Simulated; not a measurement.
**What other settings do to the phonons of HfSi (model cell, started as wurtzite)**

Wanted: the effect of changed and faulty phonon settings on HfSi (model cell, started as wurtzite).

Calculated with an electronic-structure code; DFT PBEsol, scalar-relativistic, plane waves, PAW.

The structure was built from a prototype and need not be the compound's stable phase.

### 1. The starting structure

Symmetry: P6_3/mmc, No. 194, hexagonal system. The conventional cell has a = 4.545 Å, b = 4.545 Å, c = 5.194 Å, α = 90.00°, β = 90.00°, γ = 120.00°. Hf has 5 Si at 2.60 to 2.62 Å nearest. Si has 5 Hf at 2.60 to 2.62 Å nearest. Farther neighbours are not listed.

### 2. Zone-centre response

The cell comes from relaxations at this level that are not shown. The zone centre comes first: it holds the modes that light can see, as far as symmetry allows. No field response is asked, since the mesh shows no gap.

Contents of input.yaml:

```yaml
crystal:
  lattice:
    - [4.5453468299, 0.0, 0.0]
    - [-2.2726734149, 3.9363858237, 0.0]
    - [0.0, 0.0, 5.1942624612]
  atoms:
    - { symbol: Hf, position: [0.3333333333, 0.6666666667, -0.0625] }
    - { symbol: Hf, position: [0.6666666667, 0.3333333333, 0.4375] }
    - { symbol: Si, position: [0.3333333333, 0.6666666667, 0.4375] }
    - { symbol: Si, position: [0.6666666667, 0.3333333333, 0.9375] }
kpoints:
  mp_grid: { grid: [10, 10, 8] }
hamiltonian:
  xc: pbesol
scf:
  occupations: { method: methfessel_paxton, width: 0.15 }
output:
  eigenvalues: true
phonons:
  method: dfpt
```

On the command line:

```sh
> dft run input.yaml --threads 4 --pin off --max-ram 7168MiB --backend cpu --events-out ev --progress --plain --runs-dir out
```

Numbers of over 12 decimals in the logs are rounded to 6 here.

Log:

```text
zone centre: on kpoints.mp_grid the ground state, and the responses unless they are solved on pairs of k-points, stand on 155 of the mesh's 800 k-points, reduced under 4 symmetry operations, with k and −k counted as one. Each operation leaves every solved displacement unchanged or reverses it
Engine: dft, aarch64-unknown-linux-gnu
Pseudopotentials: kind: paw
Pseudopotential: Hf, paw, valence charge 26, recommended cutoff 420 eV (normal), Hf.paw
Pseudopotential: Si, paw, valence charge 4, recommended cutoff 420 eV (normal), Si.paw
Functional definition: PBEsol
  exchange = pbesol_x
  correlation = pbesol_c
Crystal: 4 atoms, lattice volume = 92.937 Å³
Basis set: ecut = 420 eV, 1823 PW (Γ), exchange–correlation on 64×64×80 points (8 copies of the dense FFT grid, shifted against one another)
Bands: 36, of which v1, the nominal top of the filled ones, is band 30 counted from 1 (29 counted from 0)
Symmetry: 24 space group operations
k-points: 155 of 800 (irreducible under 4 space group operations, time reversal used)
Non-local potential: Hf, projectors of the file, l = 0: 3, l = 1: 2, l = 2: 2, l = 3: 3
Non-local potential: Si, projectors of the file, l = 0: 2, l = 1: 2, l = 2: 2
PAW form: soft (Blöchl's): semilocal exchange-correlation on the pseudo side does not see the compensation charge
PAW frozen core: Hf, regenerated for the run's functional, and the local potential with it (the file was generated under x = pbe(κ = 0.804, μ = 0.219515), c = pbe(β = 0.066725))
PAW frozen core: Si, regenerated for the run's functional, and the local potential with it (the file was generated under x = pbe(κ = 0.804, μ = 0.219515), c = pbe(β = 0.066725))
PAW one-centre angular grid: Hf, 590 points (default); XC on 64 Gauss nodes
PAW one-centre angular grid: Si, 110 points (default); XC on 64 Gauss nodes
Initial density: superposition of atomic densities (neutral atoms: chi_scale 0, normalization atom), corrected by the library's trained network
Initial wavefunctions: pseudopotential atomic-orbital guess
Functional: x = pbesol(κ = 0.804, μ = 0.123457), c = pbesol(β = 0.046)
SCF iter   1: F=—  HF=-32439.571816 eV  |F-HF|=—  |Δ(HF+E_count)|=         —  Δρ=4.79e-3  dr2=2.62e-2  ethr=1.77e-3  ⟨swp⟩=5.2  Hψ=19646  notcnv=0
preconditioner: auto → Kerker (q_TF=auto, 2.536 Å⁻¹)  [metal: Δε(μ)=0.088 eV  Ē_g=11.051 eV  σ=0.150 eV  W_gap=0.43  n_scr=22 (ndim 8)  ℏωp=25.5 eV  f_vac=0.063  D(μ)=0.46/eV (n_scr^D=0)]
SCF iter   2: F=—  HF=-32439.566767 eV  |F-HF|=—  |Δ(HF+E_count)|=   5.05e-3  S|Δr|=    0.00e0  Δρ=2.92e-3  dr2=1.02e-2  ethr=4.37e-5  ⟨swp⟩=2.0  Hψ=7276  notcnv=0
SCF iter   3: F=—  HF=-32439.563898 eV  |F-HF|=—  |Δ(HF+E_count)|=   2.87e-3  S|Δr|=    0.00e0  Δρ=4.85e-4  dr2=3.76e-4  ethr=1.71e-5  ⟨swp⟩=2.0  Hψ=6594  notcnv=0  defer=1
SCF iter   4: F=—  HF=-32439.563696 eV  |F-HF|=—  |Δ(HF+E_count)|=   2.02e-4  S|Δr|=    0.00e0  Δρ=3.14e-4  dr2=1.52e-4  ethr=6.26e-7  ⟨swp⟩=2.0  Hψ=10020  notcnv=0  defer=1
SCF iter   5: F=—  HF=-32439.563701 eV  |F-HF|=—  |Δ(HF+E_count)|=   4.77e-6  S|Δr|=    0.00e0  Δρ=1.18e-4  dr2=3.36e-5  ethr=2.53e-7  ⟨swp⟩=2.0  Hψ=8774  notcnv=0  defer=1
SCF iter   6: F=—  HF=-32439.563707 eV  |F-HF|=—  |Δ(HF+E_count)|=   5.75e-6  S|Δr|=    0.00e0  Δρ=3.91e-5  dr2=3.04e-6  ethr=5.60e-8  ⟨swp⟩=2.0  Hψ=6678  notcnv=0  defer=1
SCF iter   7: F=—  HF=-32439.563709 eV  |F-HF|=—  |Δ(HF+E_count)|=   2.00e-6  S|Δr|=    0.00e0  Δρ=1.05e-5  dr2=1.67e-7  ethr=5.07e-9  ⟨swp⟩=2.0  Hψ=6611  notcnv=0  defer=1
SCF iter   8: F=—  HF=-32439.563709 eV  |F-HF|=—  |Δ(HF+E_count)|=   4.80e-8  S|Δr|=    0.00e0  Δρ=2.47e-6  dr2=7.63e-9  ethr=2.78e-10  ⟨swp⟩=2.0  Hψ=8779  notcnv=0  defer=1
SCF iter   9: F=—  HF=-32439.563709 eV  |F-HF|=—  |Δ(HF+E_count)|=   2.02e-9  S|Δr|=    0.00e0  Δρ=1.01e-6  dr2=1.23e-9  ethr=1.27e-11  ⟨swp⟩=2.0  Hψ=10022  notcnv=0  defer=1
SCF iter  10: F=—  HF=-32439.563709 eV  |F-HF|=—  |Δ(HF+E_count)|=  2.26e-10  S|Δr|=    0.00e0  Δρ=2.34e-7  dr2=4.46e-11  ethr=2.05e-12  ⟨swp⟩=2.0  Hψ=8739  notcnv=0  defer=1
SCF iter  11: F=-32439.563709 eV  HF=-32439.563709 eV  |F-HF|=0.00e0  |Δ(HF+E_count)|=  2.91e-11  S|Δr|=    0.00e0  Δρ=6.08e-8  dr2=3.24e-12  ethr=1.00e-12  ⟨swp⟩=9.1  Hψ=27301  notcnv=0
SCF 1 converged in 11 iterations: F = -32439.563709 eV  dr2 = 3.24e-12
  greatest PAW one-centre occupation: 0.998 electrons in one spin orbital (limit 2), on the Hf atom at site 1 (counted from 0), in its partial waves of l = 3
DFPT response loops at Γ: preconditioner auto → Kerker (q_TF=auto, 2.536 Å⁻¹) (partly filled bands, converged f_vac=0.057); β = 1.00, the filter's whole step (`scf.mixing.beta` (0.50) is not read by the response loops under this deck's `scf.mixing.preconditioner`; to damp them name `kerker` or `kerker_dos`, under which they read `scf.mixing.beta`, and type it under 1.00, their step now; both keys bind the ground state too); Broyden in place of MSR1
SCF converged after 11 iterations
Stability not checked: this state was not tested for a lower state beside it, because cold or Methfessel-Paxton smearing, or corrected tetrahedra, fill the levels in a way that the test cannot read (fill_not_monotonic; see scf.lower_state_search)
Free energy (F): -32439.563709 eV
Harris-Foulkes:  -32439.563709 eV  (|F-HF|=0.00e0)
Internal energy: -32439.563900 eV  (E = F + TS)
E sigma→0 (E₀):  -32439.563756 eV
Entropy (-TS):   0.000191 eV (0.048 meV/atom)
Fermi energy:    11.214698 eV
--- Per-component energies (eV) ---
  E_band       = -315.736768
  E_kinetic    = 926.307055
  E_local      = -13536.041254  (includes V_loc(G=0)·N_el)
  E_nonlocal   = -2423.416105
  E_hartree    = 6251.932172
  E_xc         = -703.584341
  E_vxc        = -623.995924  (∫ρ·V_xc dr)
  E_paw        = -14611.022603  (= ΣΔE_a)
  E_vpaw       = 2837.545046  (= ΣTr[D̂ρ^β])
  E_aug_tail   = 0.000010  (compensation charges beyond the density's cutoff)
  E_ewald      = -8346.304140
  E_core_change = 2.565304  (= ΣΔE_core)
  E_smearing   = 0.000191  (= −TS)
  E_closure    = -0.000000  (closes the sum)
  Σ components = -32439.563709   (vs F -32439.563709, Δ=0.00e0)
--- Band table (eV; the first three rows and the last of 155) ---
  k-point 0: bands = [... 26 lower, 9.5081, 9.8142, 9.8142, 11.5745, 11.5745, 12.5067, 14.0805, 14.2718, ... 2 higher]
  k-point 1: bands = [... 26 lower, 9.4614, 9.6886, 9.6886, 11.8361, 11.8361, 12.0436, 14.1731, 14.5063, ... 2 higher]
  k-point 2: bands = [... 26 lower, 9.3543, 9.4622, 9.4622, 11.0095, 12.4591, 12.4591, 14.2864, 14.7714, ... 2 higher]
  k-point 154: bands = [... 26 lower, 9.4292, 9.4292, 10.2243, 10.2243, 12.3273, 12.3273, 13.9505, 13.9505, ... 2 higher]
--- Phonons (Γ-DFPT): 4 representative perturbations + reference, on 155 of 800 k-points (Σ response iterations 12) ---
  k mesh reduced under 4 symmetry operations, with k and −k counted as one. Each operation leaves every solved displacement unchanged or reverses it
  ASR residual: 1.845e-5 → 0.000e0 eV/Å²; symmetrization residual: 7.618e-6 eV/Å²
  ASR residual per site (eV/Å²): 1.84e-5 1.84e-5 1.34e-5 1.34e-5
  Γ frequencies (cm⁻¹): 0.00 0.00 0.00 80.26 94.19 94.19 318.32 318.32 322.11 322.11 349.77 390.83
  non-analytic LO–TO correction: not included (Born effective charges unavailable; polar crystals: no LO–TO splitting at Γ)
```

Elapsed: 76 s, on 4 threads of Arm Neoverse V1, shared host; peak memory 1.8 GiB.

Numbers from this step:

- volume per atom: 23.23 Å³
- gap on the k-mesh: 0 eV
- sum-rule residual before enforcement: 1.84e-5 eV/Å²
- point group: 6/mmm
- highest optical mode at the zone centre (no LO-TO term): 390.8 cm⁻¹
- lowest optical zone-centre mode: 80.26 cm⁻¹

Patterns of degenerate modes are one choice out of their space. The modes at Γ (shares of kinetic energy by element, %):

```tsv
mode	frequency (cm⁻¹)	symmetry	Hf %	Si %
1	0.0	acoustic	86	14
2	0.0	acoustic	86	14
3	0.0	acoustic	86	14
4	80.3	B1g	90	10
5	94.2	E2g	92	8
6	94.2	E2g	92	8
7	318.3	E2g	8	92
8	318.3	E2g	8	92
9	322.1	E1u	14	86
10	322.1	E1u	14	86
11	349.8	A2u	14	86
12	390.8	B1g	10	90
```

Displacements in mode 4 (80.3 cm⁻¹), the largest set to 1:
```
Hf1  0.00  0.00 -1.00
Hf2  0.00  0.00  1.00
Si3  0.00  0.00 -0.86
Si4  0.00  0.00  0.86
```

Displacements in mode 12 (390.8 cm⁻¹), the largest set to 1:
```
Hf1  0.00  0.00 -0.14
Hf2  0.00  0.00  0.14
Si3  0.00  0.00  1.00
Si4  0.00  0.00 -1.00
```

Before it was imposed, the acoustic sum rule was missed by 1.8e-5 eV/Å². Small misses are needed for a sound result but don't prove that mesh and cutoff are converged. The lowest optical mode is real, 80.3 cm⁻¹.

### 3. The dispersion

Stability and thermal properties need the whole zone. Linear response on a 2×2×2 q mesh gives force constants as far as a supercell of that size would.

input.yaml: that of step 2 with these lines changed.

```diff
@@ -20 +20,9 @@
   method: dfpt
+  qmesh: [2, 2, 2]
+  temperatures: { t_max: 1000, t_step: 50 }
+  qpath:
+    path:
+      - [[0.0, 0.0, 0.0], [0.5, 0.0, 0.0], [0.33333333, 0.33333333, 0.0], [0.0, 0.0, 0.0], [0.0, 0.0, 0.5], [0.5, 0.0, 0.5], [0.33333333, 0.33333333, 0.5], [0.0, 0.0, 0.5]]
+      - [[0.5, 0.0, 0.5], [0.5, 0.0, 0.0]]
+      - [[0.33333333, 0.33333333, 0.5], [0.33333333, 0.33333333, 0.0]]
+    npoints: 10
```

Log:

```text
Warning: phonons: the dynamical matrix that this run interpolates holds no multipole term above the dipole-dipole one, and a site of this crystal is no centre of inversion, so its interpolated transverse optical and acoustic branches and sound speeds can stay off near Gamma, and the density of states and the thermodynamics with them. What a run solves at a wave vector of phonons.qpoints, Gamma apart, where the deck admits one, is free of this, and under fd what a larger phonons.supercell samples
[...]
Crystal: 4 atoms, lattice volume = 92.937 Å³
Basis set: ecut = 420 eV, 1823 PW (Γ), exchange–correlation on 64×64×80 points (8 copies of the dense FFT grid, shifted against one another)
Bands: 36, of which v1, the nominal top of the filled ones, is band 30 counted from 1 (29 counted from 0)
Symmetry: 24 space group operations
k-points: 70 of 800
[...]
SCF iter   1: F=—  HF=-32439.571840 eV  |F-HF|=—  |Δ(HF+E_count)|=         —  Δρ=4.79e-3  dr2=2.62e-2  ethr=1.77e-3  ⟨swp⟩=5.2  Hψ=8887  notcnv=0
[...]
SCF iter  11: F=-32439.563709 eV  HF=-32439.563709 eV  |F-HF|=1.09e-11  |Δ(HF+E_count)|=  3.64e-11  S|Δr|=    0.00e0  Δρ=6.03e-8  dr2=3.20e-12  ethr=1.00e-12  ⟨swp⟩=9.1  Hψ=12302  notcnv=0
SCF 1 converged in 11 iterations: F = -32439.563709 eV  dr2 = 3.20e-12
[...]
iter 1 solved again at ethr=4.54e-8 eV; its pass at ethr=3.10e-3 eV (dr2=2.73e-5 eV) is discarded
SCF iter   1: F=—  HF=-32439.563708 eV  |F-HF|=—  |Δ(HF+E_count)|=         —  Δρ=2.57e-7  dr2=5.84e-11  ethr=4.54e-8  ⟨swp⟩=3.9  Hψ=16551  notcnv=0
eigensolver tolerance schedule: the retry pair's looser diagonalisation over-reported the residual by 466432.91 of it (diagonalisation noise at an unbounded share of the residual, at the tolerance the schedule requests for it); recorded, not acted on — ethr = c·dr2/N_el stays at c = 1.0e-1
[...]
SCF iter   2: F=—  HF=-32439.563709 eV  |F-HF|=—  |Δ(HF+E_count)|=   9.67e-7  S|Δr|=    0.00e0  Δρ=1.06e-7  dr2=6.74e-12  ethr=1.00e-12  ⟨swp⟩=3.8  Hψ=12047  notcnv=0
SCF iter   3: F=-32439.563709 eV  HF=-32439.563709 eV  |F-HF|=7.28e-12  |Δ(HF+E_count)|=  7.28e-12  S|Δr|=    0.00e0  Δρ=7.60e-8  dr2=3.71e-12  ethr=1.00e-12  ⟨swp⟩=1.0  Hψ=5320  notcnv=0
SCF 2 converged in 3 iterations: F = -32439.563709 eV  dr2 = 3.71e-12
phonons: the bands overlap, so this run is a metal and interpolates without the dipole-dipole term. If the crystal is really an insulator or semiconductor, its LO-TO splitting is missing
NSCF: frozen V_eff on 70 k-points
[...]
DFPT response loops at q = (0, 0, 0) (fractional): preconditioner auto → Kerker (q_TF=auto, 2.536 Å⁻¹) (partly filled bands, converged f_vac=0.057); β = 1.00, the filter's whole step (`scf.mixing.beta` (0.50) is not read by the response loops under this deck's `scf.mixing.preconditioner`; to damp them name `kerker` or `kerker_dos`, under which they read `scf.mixing.beta`, and type it under 1.00, their step now; both keys bind the ground state too); Broyden in place of MSR1
[...]
SCF converged after 11 iterations
[...]
Free energy (F): -32439.563709 eV
[...]
Internal energy: -32439.563900 eV  (E = F + TS)
E sigma→0 (E₀):  -32439.563756 eV
Entropy (-TS):   0.000191 eV (0.048 meV/atom)
Fermi energy:    11.214698 eV
[...]
--- Band table (eV; the first three rows and the last of 70) ---
  k-point 0: bands = [... 26 lower, 9.5081, 9.8142, 9.8142, 11.5745, 11.5745, 12.5067, 14.0805, 14.2718, ... 2 higher]
  k-point 1: bands = [... 26 lower, 9.4614, 9.6886, 9.6886, 11.8361, 11.8361, 12.0436, 14.1731, 14.5063, ... 2 higher]
  k-point 2: bands = [... 26 lower, 9.3543, 9.4622, 9.4622, 11.0095, 12.4591, 12.4591, 14.2864, 14.7714, ... 2 higher]
  k-point 69: bands = [... 26 lower, 9.2765, 9.2765, 10.3426, 10.3426, 12.0930, 12.0930, 14.3002, 14.3002, ... 2 higher]
--- Phonons (Γ-DFPT): 4 representative perturbations + reference (Σ response iterations 12) ---
  ASR residual: 1.886e-5 → 0.000e0 eV/Å²; symmetrization residual: 7.806e-6 eV/Å²
  ASR residual per site (eV/Å²): 1.89e-5 1.89e-5 1.27e-5 1.27e-5
[...]
--- Phonons (arbitrary-q DFPT): 4 irreducible q on the 2×2×2 mesh ---
  q = [0.0000, 0.0000, 0.0000] (star 1, of the zone-centre solve; hermiticity 1.24e-6, symmetrization 7.84e-11): -0.00 -0.00 0.00 80.26 94.19 94.19 318.32 318.32 322.11 322.11 349.77 390.83
  q = [0.0000, 0.0000, -0.5000] (star 1, 4 solved perturbations in 450 linear systems a pass and spin channel, the states on 155 of 800 k-point pairs; hermiticity 1.47e-7, symmetrization 1.49e-9): 57.94 57.94 57.94 57.94 148.16 148.16 317.40 317.40 317.40 317.40 361.70 361.70
  q = [0.0000, -0.5000, 0.0000] (star 3, 6 solved perturbations on 155 of 800 k-point pairs; hermiticity 6.20e-6, symmetrization 2.97e-6): 11.78 52.75 70.94 90.72 116.25 121.95 313.08 321.83 322.25 325.49 377.07 377.85
[...]
sum rule: each row above includes the acoustic sum rule's correction from the zone centre's row sums; it moved no ω² by more than (0.35 cm⁻¹)²
  mesh force constants: q→R imaginary residual 3.06e-17; ASR residual 1.886e-5 → 0.000e0 eV/Å²; symmetrization residual 1.243e-14 eV/Å²
  interpolated dispersion: 93 rows × 12 modes
  density of states and harmonic sums: on the 16×16×12 q-mesh, interpolated from the force constants of a 2×2×2 supercell (no non-analytic term)
  largest difference from the sums on the solved wave vectors: F 6.63e-2 eV, S 9.85e-5 and C_V 3.22e-5 eV/K
  zero-point energy: 0.158845 eV/cell   skipped modes (ω ≤ 0): 3   left out of the sums: 8.14e-5 of the cell's modes: C_V's classical limit lies that fraction below 3 k_B per atom; for a crystal, a wire or a layer, F and S can be off by more, and a phonons.interpolated_qmesh denser along its periods is the remedy for the sampling
```

The job ended after 5.4 min (4 threads; peak memory 1.6 GiB).

This step gave:

```yaml
sum_rule_residual_before_enforcement: 1.89e-5 eV/Å²
lowest_frequency_on_the_path: 0 cm⁻¹
highest_frequency_on_the_path_or_at_a_solved_wavevector: 390.8 cm⁻¹
mean_frequency: 213.5 cm⁻¹
debye_temperature_second_moment: 461 K
logarithmic_mean_frequency: 164.6 cm⁻¹
lowest_mode_on_the_q_mesh_acoustic_modes_at_gamma_apart: 11.78 cm⁻¹
zero_point_energy_per_atom: 39.71 meV
heat_capacity_at_300_k: 22.33 J/(mol atoms K)
vibrational_entropy_at_300_k: 32.22 J/(mol atoms K)
edges_of_the_widest_gap_between_branches_on_path_and_mesh: 157.6, 306 cm⁻¹
```

Frequencies (cm⁻¹) solved at each irreducible wavevector; negative means imaginary. Frequencies by wavevector, by row:

```tsv
q in reciprocal lattice units	star	mode 1	mode 2	mode 3	mode 4	mode 10	mode 11	mode 12
0 0 0	1	0	0	0	80.3	322.1	349.8	390.8
0 0 -0.5	1	57.9	57.9	57.9	57.9	317.4	361.7	361.7
0 -0.5 0	3	11.8	52.8	70.9	90.7	325.5	377.1	377.9
0 -0.5 -0.5	3	59.8	59.8	116.4	116.4	323.6	364.4	364.4
```

Symmetry leaves 4 wavevectors to solve. The lowest mode among them, the acoustic zeros apart, lies at q = (0, -0.5, 0) and is real, 11.8 cm⁻¹.

(Continued in part 2 of 2.)

[Logs are printed without paths, hosts, clocks, repeated set-up lines and the standing remarks that a program may print on its own settings, such as how far it seeks lower states.]

[Hosts, paths, dates, database ids (printed as entryN), source tags and the programs' standing remarks are cut or masked in the printed files.]
